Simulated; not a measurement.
**Transmission past a defect: armchair BN nanoribbon (N = 5, H edges), Al in place of one B**

What does the defect do to the conductance?

Program: an electronic-structure code. Level of theory: DFT PBE, plane waves, PAW; relaxation of a wire's period, in the first sound run; inputs show where later runs differ. Results are calculated unless marked as measured.

**1. The starting structure**

The cell holds 14 atoms: 5 B, 5 N and 4 H. Cell: a = 14.015 Å, b = 7.000 Å, c = 4.350 Å, α = 90.0°, β = 90.0°, γ = 90.0°. Vacuum lies along a and b. The structure's axis is c.

Coordinates:

```cif
data_structure
_symmetry_space_group_name_H-M 'P 1'
_symmetry_Int_Tables_number 1
_cell_length_a 14.0150
_cell_length_b 7.0000
_cell_length_c 4.3500
_cell_angle_alpha 90.000
_cell_angle_beta 90.000
_cell_angle_gamma 90.000
_cell_volume 426.76
loop_
_atom_site_label
_atom_site_type_symbol
_atom_site_fract_x
_atom_site_fract_y
_atom_site_fract_z
_atom_site_occupancy
B1 B 0.32079 0.50000 0.00000 1
B2 B 0.49999 0.50000 0.00000 1
B3 B 0.67919 0.50000 0.00000 1
N4 N 0.32079 0.50000 0.33333 1
N5 N 0.49999 0.50000 0.33333 1
N6 N 0.67919 0.50000 0.33333 1
H7 H 0.25777 0.50000 0.45057 1
H8 H 0.74222 0.50000 0.45057 1
B9 B 0.41039 0.50000 0.50000 1
B10 B 0.58959 0.50000 0.50000 1
N11 N 0.41039 0.50000 0.83333 1
N12 N 0.58959 0.50000 0.83333 1
H13 H 0.24973 0.50000 0.86782 1
H14 H 0.75025 0.50000 0.86782 1
```

**2. The relaxed wire**

Band widths follow the bond lengths, so the wire is relaxed first. The atoms and the third cell vector are free; the box across stays fixed as vacuum. A Fermi-Dirac smearing is set since the result may be a metal. The pressure printed is a third of the stress's trace over the whole box, vacuum included; only the stress along the axis is relaxed.

Contents of input.yaml:

```yaml
crystal:
  lattice:
    - [14.015, 0.0, 0.0]
    - [0.0, 7.0, 0.0]
    - [0.0, 0.0, 4.35]
  atoms:
    - { symbol: B, position: [0.320794093, 0.5, 0.0] }
    - { symbol: B, position: [0.499993071, 0.5, 0.0] }
    - { symbol: B, position: [0.679192048, 0.5, 0.0] }
    - { symbol: "N", position: [0.320794093, 0.5, 0.333333333] }
    - { symbol: "N", position: [0.499993071, 0.5, 0.333333333] }
    - { symbol: "N", position: [0.679192048, 0.5, 0.333333333] }
    - { symbol: H, position: [0.257765487, 0.5, 0.450574713] }
    - { symbol: H, position: [0.742220654, 0.5, 0.450574713] }
    - { symbol: B, position: [0.410393582, 0.5, 0.5] }
    - { symbol: B, position: [0.589592559, 0.5, 0.5] }
    - { symbol: "N", position: [0.410393582, 0.5, 0.833333333] }
    - { symbol: "N", position: [0.589592559, 0.5, 0.833333333] }
    - { symbol: H, position: [0.24973243, 0.5, 0.867816092] }
    - { symbol: H, position: [0.750253712, 0.5, 0.867816092] }
kpoints:
  mp_grid: { grid: [1, 1, 19] }
scf:
  occupations: { method: fermi_dirac, width: 0.05 }
hamiltonian:
  xc: pbe
relax:
  cell: { fix: [a, b, alpha, beta, gamma] }
  max_steps: 60
```

On the command line:

```bash
$ dft run input.yaml --threads 4 --pin off --max-ram 16384MiB --backend cpu --events-out ev --progress --plain --runs-dir out
```

Numbers of over 12 decimals in the logs are rounded to 6 here.

The log of the run:

```text
Engine: dft, aarch64-unknown-linux-gnu
Pseudopotentials: kind: paw
Pseudopotential: B, paw, valence charge 3, recommended cutoff 420 eV (normal), B.paw
Pseudopotential: N, paw, valence charge 5, recommended cutoff 420 eV (normal), N.paw
Pseudopotential: H, paw, valence charge 1, recommended cutoff 420 eV (normal), H.paw
Functional definition: PBE
  parameter kappa = 0.804
  parameter beta = 0.066725
  exchange = pbe_x(kappa = kappa, mu = beta*pi^2/3)
  correlation = pbe_c(beta = beta)
Crystal: 14 atoms, lattice volume = 426.757 Å³
Basis set: ecut = 420 eV, 8343 PW (Γ), exchange–correlation on 192×96×60 points (8 copies of the dense FFT grid, shifted against one another)
Bands: 36, of which v1, the nominal top of the filled ones, is band 22 counted from 1 (21 counted from 0)
Symmetry: 4 space group operations
Space group: Pmm2 (ITA 25), of the structure as read, at distance tolerance 7.5e-5 Å
k-points: 10 of 19 (time reversal used)
Non-local potential: B, projectors of the file, l = 0: 2, l = 1: 2, l = 2: 1
Non-local potential: N, projectors of the file, l = 0: 2, l = 1: 2, l = 2: 1
Non-local potential: H, projectors of the file, l = 0: 2, l = 1: 1
PAW form: soft (Blöchl's): semilocal exchange-correlation on the pseudo side does not see the compensation charge
PAW one-centre angular grid: B, 110 points (default); XC on 64 Gauss nodes
PAW one-centre angular grid: N, 110 points (default); XC on 64 Gauss nodes
PAW one-centre angular grid: H, 110 points (default); XC on 64 Gauss nodes
Initial density: superposition of atomic densities (neutral atoms: chi_scale 0, normalization atom), corrected by the library's trained network
Initial wavefunctions: pseudopotential atomic-orbital guess
Functional: x = pbe(κ = 0.804, μ = 0.219515), c = pbe(β = 0.066725)
SCF iter   1: F=—  HF=-2774.404560 eV  |F-HF|=—  |Δ(HF+E_count)|=         —  Δρ=2.25e-3  dr2=1.73e-2  ethr=1.77e-3  ⟨swp⟩=8.8  Hψ=2123  notcnv=0  defer=22
preconditioner: auto → Resta (q_TF=auto, 1.868 Å⁻¹)  ε∞=1.8  [insulator: Δε(μ)=4.422 eV  Ē_g=13.619 eV  σ=0.050 eV  W_gap=1.00  n_scr=50 (ndim 8)  ℏωp=11.9 eV  f_vac=0.660  D(μ)=0.00/eV (n_scr^D=0)  ε∞_Penn≈1.8  vacuum switching on, ρ_ref=1.3e-2 e/Å³]
SCF iter   2: F=—  HF=-2774.409641 eV  |F-HF|=—  |Δ(HF+E_count)|=   5.08e-3  Δρ=1.06e-3  dr2=3.50e-3  ethr=3.93e-5  ⟨swp⟩=2.0  Hψ=656  notcnv=0  defer=73
SCF iter   3: F=—  HF=-2774.411997 eV  |F-HF|=—  |Δ(HF+E_count)|=   2.36e-3  Δρ=4.59e-4  dr2=7.74e-4  ethr=7.95e-6  ⟨swp⟩=2.0  Hψ=537  notcnv=0  defer=73
SCF iter   4: F=—  HF=-2774.412480 eV  |F-HF|=—  |Δ(HF+E_count)|=   4.83e-4  Δρ=8.93e-5  dr2=3.19e-5  ethr=1.76e-6  ⟨swp⟩=2.3  Hψ=553  notcnv=0  defer=73
SCF iter   5: F=—  HF=-2774.412543 eV  |F-HF|=—  |Δ(HF+E_count)|=   6.24e-5  Δρ=3.15e-5  dr2=3.43e-6  ethr=7.26e-8  ⟨swp⟩=2.0  Hψ=547  notcnv=0  defer=73
SCF iter   6: F=—  HF=-2774.412543 eV  |F-HF|=—  |Δ(HF+E_count)|=   7.66e-7  Δρ=1.04e-5  dr2=4.03e-7  ethr=7.80e-9  ⟨swp⟩=2.0  Hψ=490  notcnv=0  defer=73
SCF iter   7: F=-2774.412543 eV  HF=-2774.412543 eV  |F-HF|=3.05e-8  |Δ(HF+E_count)|=   1.77e-8  Δρ=3.47e-6  dr2=3.31e-8  ethr=2.27e-10  ⟨swp⟩=5.0  Hψ=1189  notcnv=0
SCF 1 converged in 7 iterations: F = -2774.412543 eV  dr2 = 3.31e-8
  greatest PAW one-centre occupation: 0.796 electrons in one spin orbital (limit 2), on the N atom at site 11 (counted from 0), in its partial waves of l = 0
relax step   1: F+E_penalty+E_count = -2774.41254333 eV  Δ(F+E_penalty+E_count) = +0.000e0 eV  max|allowed force component| = 1.531e0 eV/Å  Δτ_max = 0.0000 Å  P = +0.126 GPa  Ω = 426.757 Å³  fix = [a, b, alpha, beta, gamma]  reactions: a -0.093, b +0.072 GPa  (7 SCF iters, dr2 threshold 1.00e-7 eV, accepted)
Crystal: 14 atoms, lattice volume = 430.141 Å³
Basis set: ecut = 420 eV, 8427 PW (Γ), exchange–correlation on 192×96×60 points (8 copies of the dense FFT grid, shifted against one another)
Initial density: handed on by an earlier stage of this run
Initial wavefunctions: those handed on with the density
iter 1 solved again at ethr=1.37e-4 eV; its pass at ethr=3.10e-3 eV (dr2=6.01e-2 eV) is discarded
SCF iter   1: F=—  HF=-2774.591868 eV  |F-HF|=—  |Δ(HF+E_count)|=         —  Δρ=4.99e-3  dr2=6.24e-2  ethr=1.37e-4  ⟨swp⟩=3.2  Hψ=1797  notcnv=0
preconditioner: auto → Resta (q_TF=auto, 1.866 Å⁻¹)  ε∞=1.8  [insulator: Δε(μ)=4.426 eV  Ē_g=13.673 eV  σ=0.050 eV  W_gap=1.00  n_scr=50 (ndim 8)  ℏωp=11.9 eV  f_vac=0.660  D(μ)=0.00/eV (n_scr^D=0)  ε∞_Penn≈1.8  vacuum switching on, ρ_ref=1.4e-2 e/Å³]
SCF iter   2: F=—  HF=-2774.578009 eV  |F-HF|=—  |Δ(HF+E_count)|=   1.39e-2  Δρ=2.20e-3  dr2=9.73e-3  ethr=1.37e-4  ⟨swp⟩=2.0  Hψ=651  notcnv=0
SCF iter   3: F=—  HF=-2774.577484 eV  |F-HF|=—  |Δ(HF+E_count)|=   5.25e-4  Δρ=8.69e-4  dr2=2.53e-3  ethr=2.21e-5  ⟨swp⟩=2.0  Hψ=589  notcnv=0
SCF iter   4: F=—  HF=-2774.577030 eV  |F-HF|=—  |Δ(HF+E_count)|=   4.54e-4  Δρ=1.87e-4  dr2=7.36e-5  ethr=5.75e-6  ⟨swp⟩=2.0  Hψ=556  notcnv=0
SCF iter   5: F=—  HF=-2774.577086 eV  |F-HF|=—  |Δ(HF+E_count)|=   5.62e-5  Δρ=3.45e-5  dr2=3.95e-6  ethr=1.67e-7  ⟨swp⟩=2.9  Hψ=635  notcnv=0
SCF iter   6: F=-2774.577087 eV  HF=-2774.577087 eV  |F-HF|=2.72e-7  |Δ(HF+E_count)|=   1.60e-6  Δρ=1.37e-5  dr2=6.51e-7  ethr=3.18e-9  ⟨swp⟩=5.0  Hψ=1158  notcnv=0
SCF 2 converged in 6 iterations: F = -2774.577087 eV  dr2 = 6.51e-7
  greatest PAW one-centre occupation: 0.797 electrons in one spin orbital (limit 2), on the N atom at site 5 (counted from 0), in its partial waves of l = 0
relax step   2: F+E_penalty+E_count = -2774.57708708 eV  Δ(F+E_penalty+E_count) = -1.645e-1 eV  max|allowed force component| = 5.635e-1 eV/Å  Δτ_max = 0.0519 Å  P = +0.011 GPa  Ω = 430.141 Å³  energy of the carried Pulay correction = -3.177e-3 eV  fix = [a, b, alpha, beta, gamma]  reactions: a +0.108, b +0.063 GPa  (6 SCF iters, dr2 threshold 1.40e-6 eV, accepted)
Crystal: 14 atoms, lattice volume = 430.590 Å³
Basis set: ecut = 420 eV, 8435 PW (Γ), exchange–correlation on 192×96×60 points (8 copies of the dense FFT grid, shifted against one another)
iter 1 solved again at ethr=3.14e-5 eV; its pass at ethr=3.10e-3 eV (dr2=1.38e-2 eV) is discarded
SCF iter   1: F=—  HF=-2774.601450 eV  |F-HF|=—  |Δ(HF+E_count)|=         —  Δρ=2.24e-3  dr2=1.35e-2  ethr=3.14e-5  ⟨swp⟩=2.0  Hψ=1559  notcnv=0
preconditioner: auto → Resta (q_TF=auto, 1.865 Å⁻¹)  ε∞=1.8  [insulator: Δε(μ)=4.440 eV  Ē_g=13.700 eV  σ=0.050 eV  W_gap=1.00  n_scr=50 (ndim 8)  ℏωp=11.9 eV  f_vac=0.659  D(μ)=0.00/eV (n_scr^D=0)  ε∞_Penn≈1.8  vacuum switching on, ρ_ref=1.4e-2 e/Å³]
SCF iter   2: F=—  HF=-2774.598097 eV  |F-HF|=—  |Δ(HF+E_count)|=   3.35e-3  Δρ=9.70e-4  dr2=2.06e-3  ethr=3.06e-5  ⟨swp⟩=2.2  Hψ=520  notcnv=0
SCF iter   3: F=—  HF=-2774.597882 eV  |F-HF|=—  |Δ(HF+E_count)|=   2.15e-4  Δρ=3.68e-4  dr2=4.50e-4  ethr=4.68e-6  ⟨swp⟩=2.0  Hψ=559  notcnv=0
SCF iter   4: F=—  HF=-2774.597822 eV  |F-HF|=—  |Δ(HF+E_count)|=   5.96e-5  Δρ=7.69e-5  dr2=1.36e-5  ethr=1.02e-6  ⟨swp⟩=2.0  Hψ=562  notcnv=0
SCF iter   5: F=—  HF=-2774.597825 eV  |F-HF|=—  |Δ(HF+E_count)|=   3.05e-6  Δρ=2.07e-5  dr2=1.46e-6  ethr=3.18e-9  ⟨swp⟩=5.0  Hψ=1184  notcnv=0
SCF iter   6: F=-2774.597826 eV  HF=-2774.597826 eV  |F-HF|=2.45e-8  |Δ(HF+E_count)|=   5.52e-8  Δρ=6.82e-6  dr2=1.47e-7  ethr=3.18e-9  ⟨swp⟩=5.0  Hψ=1060  notcnv=0
SCF 3 converged in 6 iterations: F = -2774.597826 eV  dr2 = 1.47e-7
  greatest PAW one-centre occupation: 0.799 electrons in one spin orbital (limit 2), on the N atom at site 5 (counted from 0), in its partial waves of l = 0
relax step   3: F+E_penalty+E_count = -2774.59782553 eV  Δ(F+E_penalty+E_count) = -2.074e-2 eV  max|allowed force component| = 2.549e-2 eV/Å  Δτ_max = 0.0269 Å  P = +0.060 GPa  Ω = 430.590 Å³  energy of the carried Pulay correction = -3.597e-3 eV  fix = [a, b, alpha, beta, gamma]  reactions: a +0.045, b +0.060 GPa  (6 SCF iters, dr2 threshold 1.40e-6 eV, accepted)
[...]
relax step   4: F+E_penalty+E_count = -2774.59784236 eV  Δ(F+E_penalty+E_count) = -1.683e-5 eV  max|allowed force component| = 1.601e-2 eV/Å  Δτ_max = 0.0023 Å  P = +0.019 GPa  Ω = 430.717 Å³  energy of the carried Pulay correction = -3.716e-3 eV  fix = [a, b, alpha, beta, gamma]  reactions: a -0.003, b +0.060 GPa  (5 SCF iters, dr2 threshold 4.06e-8 eV, accepted)
[...]
relax step   5: F+E_penalty+E_count = -2774.59784285 eV  Δ(F+E_penalty+E_count) = -4.832e-7 eV  max|allowed force component| = 4.545e-3 eV/Å  Δτ_max = 0.0005 Å  P = +0.019 GPa  Ω = 430.728 Å³  energy of the carried Pulay correction = -3.726e-3 eV  fix = [a, b, alpha, beta, gamma]  reactions: a +0.001, b +0.060 GPa  (4 SCF iters, dr2 threshold 1.60e-8 eV, accepted)
Initial wavefunctions: pseudopotential atomic-orbital guess (no wavefunctions were taken with the density)
iter 1 solved again at ethr=2.81e-7 eV; its pass at ethr=3.10e-3 eV (dr2=1.23e-4 eV) is discarded
SCF iter   1: F=—  HF=-2774.600671 eV  |F-HF|=—  |Δ(HF+E_count)|=         —  Δρ=5.38e-5  dr2=8.97e-7  ethr=2.81e-7  ⟨swp⟩=4.0  Hψ=3277  notcnv=0
preconditioner: auto → Resta (q_TF=auto, 1.865 Å⁻¹)  ε∞=1.8  [insulator: Δε(μ)=4.438 eV  Ē_g=13.699 eV  σ=0.050 eV  W_gap=1.00  n_scr=50 (ndim 8)  ℏωp=11.9 eV  f_vac=0.658  D(μ)=0.00/eV (n_scr^D=0)  ε∞_Penn≈1.8  vacuum switching on, ρ_ref=1.4e-2 e/Å³]
SCF iter   2: F=—  HF=-2774.601292 eV  |F-HF|=—  |Δ(HF+E_count)|=   6.21e-4  Δρ=2.69e-5  dr2=2.29e-7  ethr=2.04e-9  ⟨swp⟩=2.0  Hψ=580  notcnv=0
SCF iter   3: F=—  HF=-2774.601567 eV  |F-HF|=—  |Δ(HF+E_count)|=   2.75e-4  Δρ=8.05e-6  dr2=4.47e-8  ethr=5.21e-10  ⟨swp⟩=2.0  Hψ=601  notcnv=0
SCF iter   4: F=—  HF=-2774.601606 eV  |F-HF|=—  |Δ(HF+E_count)|=   3.88e-5  Δρ=6.96e-7  dr2=1.33e-9  ethr=1.02e-10  ⟨swp⟩=2.0  Hψ=580  notcnv=0
SCF iter   5: F=—  HF=-2774.601606 eV  |F-HF|=—  |Δ(HF+E_count)|=   9.50e-8  Δρ=2.39e-7  dr2=2.47e-10  ethr=3.03e-12  ⟨swp⟩=2.0  Hψ=569  notcnv=0
SCF iter   6: F=-2774.601606 eV  HF=-2774.601606 eV  |F-HF|=1.74e-9  |Δ(HF+E_count)|=   2.22e-9  Δρ=1.01e-7  dr2=4.30e-11  ethr=1.00e-12  ⟨swp⟩=5.0  Hψ=1146  notcnv=0
SCF 6 converged in 6 iterations: F = -2774.601606 eV  dr2 = 4.30e-11
relax step   6: F+E_penalty+E_count = -2774.60160594 eV  Δ(F+E_penalty+E_count) = -3.763e-3 eV  max|allowed force component| = 4.132e-3 eV/Å  Δτ_max = 0.0000 Å  P = +0.031 GPa  Ω = 430.728 Å³  fix = [a, b, alpha, beta, gamma]  reactions: a +0.001, b +0.080 GPa  stress off target by 1.06e-2 GPa on what of the cell is left free  SCF on the basis re-selected at this cell (its energy is not comparable with the rows above)  (6 SCF iters)
basis re-selected at this cell: Δ(F+E_penalty+E_count) = -3.763e-3 eV, ΔP = +0.011 GPa vs the last step (what re-selecting the basis moved, of the pressure what is left beyond the Pulay correction that the steps carried, after the strain that the cell walked since its last selection, with what the two solves' SCF thresholds leave and, on support functions, any second-order correction that the steps lacked; it is no m [...]
SCF converged after 6 iterations
Free energy (F): -2774.601606 eV
Harris-Foulkes:  -2774.601606 eV  (|F-HF|=1.74e-9)
Internal energy: -2774.601606 eV  (E = F + TS)
E sigma→0 (E₀):  -2774.601606 eV
Fermi energy:    -1.229189 eV
--- Per-component energies (eV) ---
  E_band       = -449.579253
  E_kinetic    = 965.702155
  E_local      = -7947.050073  (includes V_loc(G=0)·N_el)
  E_nonlocal   = 295.988355
  E_hartree    = 3483.547090
  E_xc         = -494.346927
  E_vxc        = -614.586227  (∫ρ·V_xc dr)
  E_paw        = -1036.082810  (= ΣΔE_a)
  E_vpaw       = -116.722883  (= ΣTr[D̂ρ^β])
  E_aug_tail   = -0.004832  (compensation charges beyond the density's cutoff)
  E_ewald      = 1957.645437
  E_smearing   = -0.000000  (= −TS)
  E_closure    = 0.000000  (closes the sum)
  Σ components = -2774.601606   (vs F -2774.601606, Δ=0.00e0)
--- Forces (eV/Å), atoms counted from 1 ---
  atom   1  B     -0.00058186     0.00000000     0.00001793
  atom   2  B     -0.00000000     0.00000000    -0.00120175
  atom   3  B      0.00058186    -0.00000000     0.00001793
  atom   4  N     -0.00413210     0.00000000    -0.00374327
  atom   5  N      0.00000000    -0.00000000     0.00120025
  atom   6  N      0.00413210    -0.00000000    -0.00374327
  atom   7  H      0.00262323    -0.00000000     0.00238480
  atom   8  H     -0.00262323     0.00000000     0.00238480
  atom   9  B      0.00047353    -0.00000000     0.00050982
  atom  10  B     -0.00047353     0.00000000     0.00050982
  atom  11  N      0.00072011    -0.00000000     0.00011196
  atom  12  N     -0.00072011     0.00000000     0.00011196
  atom  13  H      0.00108579    -0.00000000     0.00071868
  atom  14  H     -0.00108579     0.00000000     0.00071868
  max |Σ_I F_I| component: 1.65e-6 eV/Å
--- Stress (GPa, compression-positive) ---
        0.000887      -0.000000       0.000000
       -0.000000       0.080234      -0.000000
        0.000000      -0.000000       0.010574
  P = ⅓ Tr σ = 0.0306 GPa (0.306 kbar)
--- Relaxed structure (5 steps of the walk, 5 accepted, 1 SCFs on fresh bases) ---
  F+E_penalty+E_count = -2774.60160594 eV   max|allowed force component| = 4.132e-3 eV/Å   (the final SCF, on the basis selected at the relaxed cell)
  cell:  # Å, volume = 430.7278 Å³
    - [14.015, 0, 0]
    - [0, 7.0, 0]
    - [0, 0, 4.390477]
  atoms:
    - { symbol: B, position: [0.321701, 0.500000, 0.00350863] }
    - { symbol: B, position: [0.5, 0.500000, 0.00137647] }
    - { symbol: B, position: [0.678299, 0.500000, 0.00350863] }
    - { symbol: N, position: [0.324008, 0.500000, 0.326190] }
    - { symbol: N, position: [0.5, 0.500000, 0.333855] }
    - { symbol: N, position: [0.675992, 0.500000, 0.326190] }
    - { symbol: H, position: [0.261134, 0.500000, 0.440651] }
    - { symbol: H, position: [0.738866, 0.500000, 0.440651] }
    - { symbol: B, position: [0.410654, 0.500000, 0.501569] }
    - { symbol: B, position: [0.589346, 0.500000, 0.501569] }
    - { symbol: N, position: [0.410131, 0.500000, 0.834105] }
    - { symbol: N, position: [0.589869, 0.500000, 0.834105] }
    - { symbol: H, position: [0.245256, 0.500000, 0.878085] }
    - { symbol: H, position: [0.754744, 0.500000, 0.878085] }
```

Wall time 19 s (4 threads of Arm Neoverse V1, shared host); peak memory 0.71 GiB; 75 s of CPU time.

Step by step:

| step | energy less that of the first step (eV) | largest force component (eV/Å) | pressure (GPa) | volume (Å³) |
| --- | --- | --- | --- | --- |
| 1 | 0.0000 | 1.5308 | 0.13 | 426.76 |
| 2 | -0.1645 | 0.5635 | 0.01 | 430.14 |
| 3 | -0.1853 | 0.0255 | 0.06 | 430.59 |
| 4 | -0.1853 | 0.0160 | 0.02 | 430.72 |
| 5 | -0.1853 | 0.0045 | 0.02 | 430.73 |
| 6* | -0.1891 | 0.0041 | 0.03 | 430.73 |

Relaxation steps marked * repeat the geometry before them on a plane-wave basis chosen anew for their cell, so energy and pressure can jump there.

The run keeps the 4 symmetry operations that it works with, so distortions that break them were not tested.

| cell as run | before | after | change |
| --- | --- | --- | --- |
| c (Å) | 4.350 | 4.390 | +0.9 % |

The atoms that moved most (Å, along periodic axes as changes of fractional coordinates times the final cell, across vacuum about the mean position):

| atom | dx | dy | dz | length |
| --- | --- | --- | --- | --- |
| H13 | -0.063 | 0.000 | 0.045 | 0.077 |
| H14 | 0.063 | 0.000 | 0.045 | 0.077 |
| H7 | 0.047 | 0.000 | -0.044 | 0.064 |
| H8 | -0.047 | 0.000 | -0.044 | 0.064 |
| N4 | 0.045 | 0.000 | -0.031 | 0.055 |
| N6 | -0.045 | 0.000 | -0.031 | 0.055 |
| B1 | 0.013 | 0.000 | 0.015 | 0.020 |
| B3 | -0.013 | 0.000 | 0.015 | 0.020 |

The relaxed structure:

```xyz
14
Lattice="14.0150 0.0000 0.0000 0.0000 7.0000 0.0000 0.0000 0.0000 4.3905" Properties=species:S:1:pos:R:3
B     4.5086    3.5000    0.0154
B     7.0075    3.5000    0.0060
B     9.5064    3.5000    0.0154
N     4.5410    3.5000    1.4321
N     7.0075    3.5000    1.4658
N     9.4740    3.5000    1.4321
H     3.6598    3.5000    1.9347
H    10.3552    3.5000    1.9347
B     5.7553    3.5000    2.2021
B     8.2597    3.5000    2.2021
N     5.7480    3.5000    3.6621
N     8.2670    3.5000    3.6621
H     3.4373    3.5000    3.8552
H    10.5777    3.5000    3.8552
```

Numbers from this step:

- cell length along the wire: 4.390 Å

The cell's length comes to 4.390 Å with spin left out.

(Continued in part 2 of 4.)

[Logs are printed without paths, hosts, clocks, repeated set-up lines and the standing remarks that a program may print on its own settings, such as how far it seeks lower states.]

[Hosts, paths, dates, database ids (printed as entryN), source tags and the programs' standing remarks are cut or masked in the printed files.]
